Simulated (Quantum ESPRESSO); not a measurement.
# Band extrema and thermoelectric coefficients of GeF2 (invented, fluorite type)

Aim: where do the bands of GeF2 (invented, fluorite type) have their extrema, how heavy are electrons and holes, and what Seebeck coefficient follows?

Main program and level: Quantum ESPRESSO 7.5; DFT LDA, scalar-relativistic, plane waves, GBRV ultrasoft pseudopotentials.

**1. Starting point**

The structure is cubic, space group Fm-3m (No. 225). Conventional cell: a = 4.948 Å, b = 4.948 Å, c = 4.948 Å, α = 90.00°, β = 90.00°, γ = 90.00°. Ge has 8 F at 2.14 Å nearest. Nearest to F lie 4 Ge at 2.14 Å. Farther neighbours and most contacts between anions are not listed.

**2. A first look on a coarse mesh**

A coarse mesh with broad smearing shows cheaply whether there is a gap and how far the cell is from rest. The later settings follow from it.

File probe.in:

```
&CONTROL
  calculation = 'scf'
  prefix      = 'x'
  outdir      = './tmp'
  pseudo_dir  = './pseudo'
  tprnfor     = .true.
  tstress     = .true.
  verbosity   = 'high'
/
&SYSTEM
  ibrav       = 0
  nat         = 3
  ntyp        = 2
  ecutwfc     = 45.0
  ecutrho     = 270.0
  occupations = 'smearing'
  smearing    = 'gaussian'
  degauss     = 0.01
/
&ELECTRONS
  conv_thr         = 1.0d-07
  mixing_beta      = 0.7
  electron_maxstep = 100
/
ATOMIC_SPECIES
 Ge     72.6300  Ge.upf
 F      18.9984  F.upf
CELL_PARAMETERS angstrom
     0.000000000    2.473830000    2.473830000
     2.473830000    0.000000000    2.473830000
     2.473830000    2.473830000    0.000000000
ATOMIC_POSITIONS crystal
 Ge     0.000000000   0.000000000   0.000000000
 F      0.250000000   0.250000000   0.250000000
 F      0.750000000   0.750000000   0.750000000
K_POINTS automatic
 6 6 6 0 0 0
```

Command:

```sh
OMP_NUM_THREADS=1 mpirun -n 4 pw.x -nk 4 -in probe.in > probe.out
```

The log of the run:

```text
Program PWSCF v.7.5

     This program is part of the open-source Quantum ESPRESSO suite
     for quantum simulation of materials; please cite
         "P. Giannozzi et al., J. Phys.:Condens. Matter 21 395502 (2009);
         "P. Giannozzi et al., J. Phys.:Condens. Matter 29 465901 (2017);
         "P. Giannozzi et al., J. Chem. Phys. 152 154105 (2020);
     in publications or presentations arising from this work. More details at

     Message from routine setup:
     using ibrav=0 with symmetry is DISCOURAGED, use correct ibrav instead

     G-vector sticks info
     --------------------
     sticks:   dense  smooth     PW     G-vecs:    dense   smooth      PW
     Sum         817     547    163                15353     8363    1459

     Using Slab Decomposition

     bravais-lattice index     =            0
     lattice parameter (alat)  =       6.6113  a.u.
     unit-cell volume          =     204.3319 (a.u.)^3
     number of atoms/cell      =            3
     number of atomic types    =            2
     number of electrons       =        28.00
     number of Kohn-Sham states=           18
     kinetic-energy cutoff     =      45.0000  Ry
     charge density cutoff     =     270.0000  Ry
     scf convergence threshold =      1.0E-07
     mixing beta               =       0.7000
     number of iterations used =            8  plain     mixing
     Exchange-correlation=  SLA  PZ   NOGX NOGC
                           (   1   1   0   0   0   0   0)

     celldm(1)=   6.611252  celldm(2)=   0.000000  celldm(3)=   0.000000
     celldm(4)=   0.000000  celldm(5)=   0.000000  celldm(6)=   0.000000

     crystal axes: (cart. coord. in units of alat)
               a(1) = (   0.000000   0.707107   0.707107 )
               a(2) = (   0.707107   0.000000   0.707107 )
               a(3) = (   0.707107   0.707107   0.000000 )

     reciprocal axes: (cart. coord. in units 2 pi/alat)
               b(1) = ( -0.707107  0.707107  0.707107 )
               b(2) = (  0.707107 -0.707107  0.707107 )
               b(3) = (  0.707107  0.707107 -0.707107 )

     PseudoPot. # 1 for Ge read from file:
     ./pseudo/Ge.upf
     Pseudo is Ultrasoft + core correction, Zval = 14.0
     Using radial grid of  873 points,  6 beta functions with:
                l(1) =   0
                l(2) =   0
                l(3) =   1
                l(4) =   1
                l(5) =   2
                l(6) =   2
     Q(r) pseudized with  8 coefficients,  rinner =    1.400   1.400   1.400
                                                       1.400   1.400

     PseudoPot. # 2 for F  read from file:
     ./pseudo/F.upf
     Pseudo is Ultrasoft, Zval =  7.0
     Using radial grid of  799 points,  4 beta functions with:
                l(1) =   0
                l(2) =   0
                l(3) =   1
                l(4) =   1
     Q(r) pseudized with  8 coefficients,  rinner =    0.950   0.950   0.950

     atomic species   valence    mass     pseudopotential
     Ge               14.00    72.63000     Ge( 1.00)
     F                 7.00    18.99840     F ( 1.00)

     48 Sym. Ops., with inversion, found

                                    s                        frac. trans.

      isym =  1     identity

 cryst.   s( 1) = (     1          0          0      )
                  (     0          1          0      )
                  (     0          0          1      )

 cart.    s( 1) = (  1.0000000 -0.0000000  0.0000000 )
                  ( -0.0000000  1.0000000  0.0000000 )
                  ( -0.0000000  0.0000000  1.0000000 )

      isym =  2     180 deg rotation - cart. axis [0,0,1]

 cryst.   s( 2) = (     0          1         -1      )
                  (     1          0         -1      )
                  (     0          0         -1      )

 cart.    s( 2) = ( -1.0000000  0.0000000  0.0000000 )
                  (  0.0000000 -1.0000000  0.0000000 )
                  (  0.0000000 -0.0000000  1.0000000 )

      isym =  3     180 deg rotation - cart. axis [0,1,0]

 cryst.   s( 3) = (     0         -1          1      )
                  (     0         -1          0      )
                  (     1         -1          0      )

 cart.    s( 3) = ( -1.0000000 -0.0000000 -0.0000000 )
                  (  0.0000000  1.0000000 -0.0000000 )
                  (  0.0000000  0.0000000 -1.0000000 )

      isym =  4     180 deg rotation - cart. axis [1,0,0]

 cryst.   s( 4) = (    -1          0          0      )
                  (    -1          0          1      )
                  (    -1          1          0      )

 cart.    s( 4) = (  1.0000000  0.0000000 -0.0000000 )
                  ( -0.0000000 -1.0000000 -0.0000000 )
                  ( -0.0000000 -0.0000000 -1.0000000 )

      isym =  5     180 deg rotation - cart. axis [1,1,0]

 cryst.   s( 5) = (    -1          0          1      )
[...]
cart.    s( 5) = ( -0.0000000  1.0000000 -0.0000000 )
[...]
isym =  6     180 deg rotation - cart. axis [1,-1,0]

 cryst.   s( 6) = (     0         -1          0      )
[...]
cart.    s( 6) = (  0.0000000 -1.0000000 -0.0000000 )
[...]
isym =  7      90 deg rotation - cart. axis [0,0,-1]

 cryst.   s( 7) = (     0          1          0      )
[...]
cart.    s( 7) = (  0.0000000  1.0000000  0.0000000 )
[...]
isym =  8      90 deg rotation - cart. axis [0,0,1]

 cryst.   s( 8) = (     1          0         -1      )
[...]
cart.    s( 8) = ( -0.0000000 -1.0000000  0.0000000 )
[...]
isym =  9     180 deg rotation - cart. axis [1,0,1]

 cryst.   s( 9) = (    -1          1          0      )
[...]
cart.    s( 9) = (  0.0000000  0.0000000  1.0000000 )
[...]
isym = 10     180 deg rotation - cart. axis [-1,0,1]

 cryst.   s(10) = (     0          0         -1      )
[...]
cart.    s(10) = ( -0.0000000  0.0000000 -1.0000000 )
[...]
isym = 11      90 deg rotation - cart. axis [0,1,0]

 cryst.   s(11) = (     0          0          1      )
[...]
cart.    s(11) = ( -0.0000000 -0.0000000  1.0000000 )
[...]
isym = 12      90 deg rotation - cart. axis [0,-1,0]

 cryst.   s(12) = (     1         -1          0      )
[...]
cart.    s(12) = (  0.0000000 -0.0000000 -1.0000000 )
[...]
isym = 13     180 deg rotation - cart. axis [0,1,1]

[...]
17.0663  23.5618

     occupation numbers
     1.0000   1.0000   1.0000   1.0000   1.0000   1.0000   1.0000   1.0000
     1.0000   1.0000   1.0000   1.0000   1.0000   1.0000   0.0000   0.0000
     0.0000   0.0000

          k = 0.2357 0.0000-0.0000 (  1018 PWs)   bands (ev):

[...]
15.8487  21.9907

     occupation numbers
[...]
0.0000   0.0000

          k = 0.3536 0.1179-0.1179 (  1044 PWs)   bands (ev):

[...]
16.7585  21.0764

     occupation numbers
[...]
0.0000   0.0000

          k =-0.2357-0.4714 0.4714 (  1043 PWs)   bands (ev):

[...]
17.3547  20.4494

     occupation numbers
[...]
0.0000   0.0000

          k =-0.1179-0.3536 0.3536 (  1043 PWs)   bands (ev):

[...]
16.9250  21.0600

     occupation numbers
[...]
k = 0.0000-0.2357 0.2357 (  1041 PWs)   bands (ev):

[...]
occupation numbers
[...]
k = 0.4714 0.0000-0.0000 (  1030 PWs)   bands (ev):

[...]
occupation numbers
[...]
k =-0.1179-0.5893 0.5893 (  1046 PWs)   bands (ev):

[...]
occupation numbers
[...]
k =-0.0000-0.4714 0.4714 (  1035 PWs)   bands (ev):

[...]
occupation numbers
[...]
k =-0.7071 0.0000 0.0000 (  1034 PWs)   bands (ev):

[...]
18.1901  18.1901

     occupation numbers
[...]
0.0000   0.0000

          k =-0.2357-0.4714 0.7071 (  1044 PWs)   bands (ev):

[...]
17.3501  19.6219

     occupation numbers
[...]
0.0000   0.0000

          k =-0.1179-0.3536 0.5893 (  1054 PWs)   bands (ev):

   -14.7416 -14.6122 -13.9240 -13.9166 -13.9019 -13.4157 -13.2731  -0.4014
     1.4400   3.3453   3.3687   5.4717   5.5208  10.1032  15.5038  16.1714
    17.6955  18.9116

     occupation numbers
     1.0000   1.0000   1.0000   1.0000   1.0000   1.0000   1.0000   1.0000
     1.0000   1.0000   1.0000   1.0000   1.0000   1.0000   0.0000   0.0000
     0.0000   0.0000

          k =-0.7071 0.2357 0.0000 (  1040 PWs)   bands (ev):

   -14.7378 -14.6107 -13.9215 -13.9150 -13.8991 -13.5862 -13.0380  -0.7788
     1.2585   2.4852   4.4252   5.7110   5.8467   9.9633  14.8528  16.9924
    17.4887  18.4208

     occupation numbers
     1.0000   1.0000   1.0000   1.0000   1.0000   1.0000   1.0000   1.0000
     1.0000   1.0000   1.0000   1.0000   1.0000   1.0000   0.0000   0.0000
     0.0000   0.0000

     the Fermi energy is    12.0343 ev

!    total energy              =    -310.23000367 Ry
     estimated scf accuracy    <       0.00000002 Ry
     smearing contrib. (-TS)   =      -0.00000000 Ry
     internal energy E=F+TS    =    -310.23000367 Ry

     The total energy is F=E-TS. E is the sum of the following terms:
     one-electron contribution =    -141.49461943 Ry
     hartree contribution      =      96.34113652 Ry
     xc contribution           =     -75.86211362 Ry
     ewald contribution        =    -189.21440713 Ry

     convergence has been achieved in   7 iterations

     Forces acting on atoms (cartesian axes, Ry/au):

     atom    1 type  1   force =     0.00000000    0.00000000    0.00000000
     atom    2 type  2   force =    -0.00000000   -0.00000000    0.00000000
     atom    3 type  2   force =    -0.00000000    0.00000000   -0.00000000
     The non-local contrib.  to forces
     atom    1 type  1   force =     0.00000000    0.00000000    0.00000000
     atom    2 type  2   force =     0.00000000   -0.00000000    0.00000000
     atom    3 type  2   force =    -0.00000000    0.00000000   -0.00000000
     The ionic contribution  to forces
     atom    1 type  1   force =    -0.00000000   -0.00000000   -0.00000000
     atom    2 type  2   force =    -0.00000000    0.00000000   -0.00000000
     atom    3 type  2   force =     0.00000000    0.00000000   -0.00000000
     The local contribution  to forces
     atom    1 type  1   force =     0.00000000   -0.00000000    0.00000000
     atom    2 type  2   force =     0.00000000    0.00000000    0.00000000
     atom    3 type  2   force =     0.00000000    0.00000000    0.00000000
     The core correction contribution to forces
     atom    1 type  1   force =     0.00000000   -0.00000000    0.00000000
     atom    2 type  2   force =     0.00000000    0.00000000    0.00000000
     atom    3 type  2   force =     0.00000000    0.00000000    0.00000000
     The Hubbard contrib.    to forces
     atom    1 type  1   force =     0.00000000    0.00000000    0.00000000
     atom    2 type  2   force =     0.00000000    0.00000000    0.00000000
     atom    3 type  2   force =     0.00000000    0.00000000    0.00000000
     The SCF correction term to forces
     atom    1 type  1   force =    -0.00000000    0.00000000   -0.00000000
     atom    2 type  2   force =     0.00000000   -0.00000000   -0.00000000
     atom    3 type  2   force =     0.00000000    0.00000000   -0.00000000

     Total force =     0.000000     Total SCF correction =     0.000000

     Computing stress (Cartesian axis) and pressure

          total   stress  (Ry/bohr**3)                   (kbar)     P=      458.43
   0.00311635  -0.00000000   0.00000000          458.43       -0.00        0.00
  -0.00000000   0.00311635   0.00000000           -0.00      458.43        0.00
   0.00000000  -0.00000000   0.00311635            0.00       -0.00      458.43

     kinetic stress (kbar)  24841.58      0.00      0.00
                                0.00  24841.58      0.00
                                0.00     -0.00  24841.58

     local   stress (kbar)   5319.39      0.00      0.00
                                0.00   5319.39      0.00
                                0.00      0.00   5319.39

     nonloc. stress (kbar)   3995.62     -0.00      0.00
                               -0.00   3995.62     -0.00
                                0.00     -0.00   3995.62

     hartree stress (kbar)  23119.69      0.00      0.00
                                0.00  23119.69      0.00
                                0.00      0.00  23119.69

     exc-cor stress (kbar)  10477.10      0.00      0.00
                                0.00  10477.10      0.00
                                0.00      0.00  10477.10

     corecor stress (kbar) -21887.77     -0.00      0.00
                               -0.00 -21887.77      0.00
                                0.00      0.00 -21887.77

     ewald   stress (kbar) -45407.17      0.00      0.00
                                0.00 -45407.17      0.00
                                0.00      0.00 -45407.17

     hubbard stress (kbar)      0.00      0.00      0.00
                                0.00      0.00      0.00
                                0.00      0.00      0.00

     DFT-D   stress (kbar)      0.00      0.00      0.00
[...]
XDM     stress (kbar)      0.00      0.00      0.00
[...]
dft-nl  stress (kbar)      0.00      0.00      0.00
                                0.00      0.00      0.00
                                0.00      0.00      0.00

     TS-vdW  stress (kbar)      0.00      0.00      0.00
                                0.00      0.00      0.00
                                0.00      0.00      0.00

     MDB     stress (kbar)      0.00      0.00      0.00
                                0.00      0.00      0.00
                                0.00      0.00      0.00

     3D-RISM stress (kbar)      0.00      0.00      0.00
                                0.00      0.00      0.00
                                0.00      0.00      0.00

     Writing all to output data dir ./tmp/x.save/ :
     XML data file, charge density, pseudopotentials, collected wavefunctions

   JOB DONE.
```

Run time: 2.2 s. Hardware: 4 MPI ranks of Arm Neoverse V1, shared host; peak memory 0.08 GiB.

A gap read on the k-mesh alone can miss the band edges.

Numbers from this step:

```yaml
free_energy: -4220.8942 eV
energy_per_atom: -1406.9647 eV
volume_per_atom: 10.09 Å³
pressure: 45.84 GPa
gap_on_the_ground_state_mesh: 3.123 eV
```

The cell starts compressed (45.8 GPa), and the mesh shows a gap of 3.12 eV.

[end of part 1 of 7]

[Launcher and loader lines and one remark on files are left out of these logs.]

[Logs are printed without paths, hosts, clocks, repeated set-up lines and the standing remarks that a program may print on its own settings, such as how far it seeks lower states.]

[Hosts, paths, dates, database ids (printed as entryN), source tags and the programs' standing remarks are cut or masked in the printed files.]
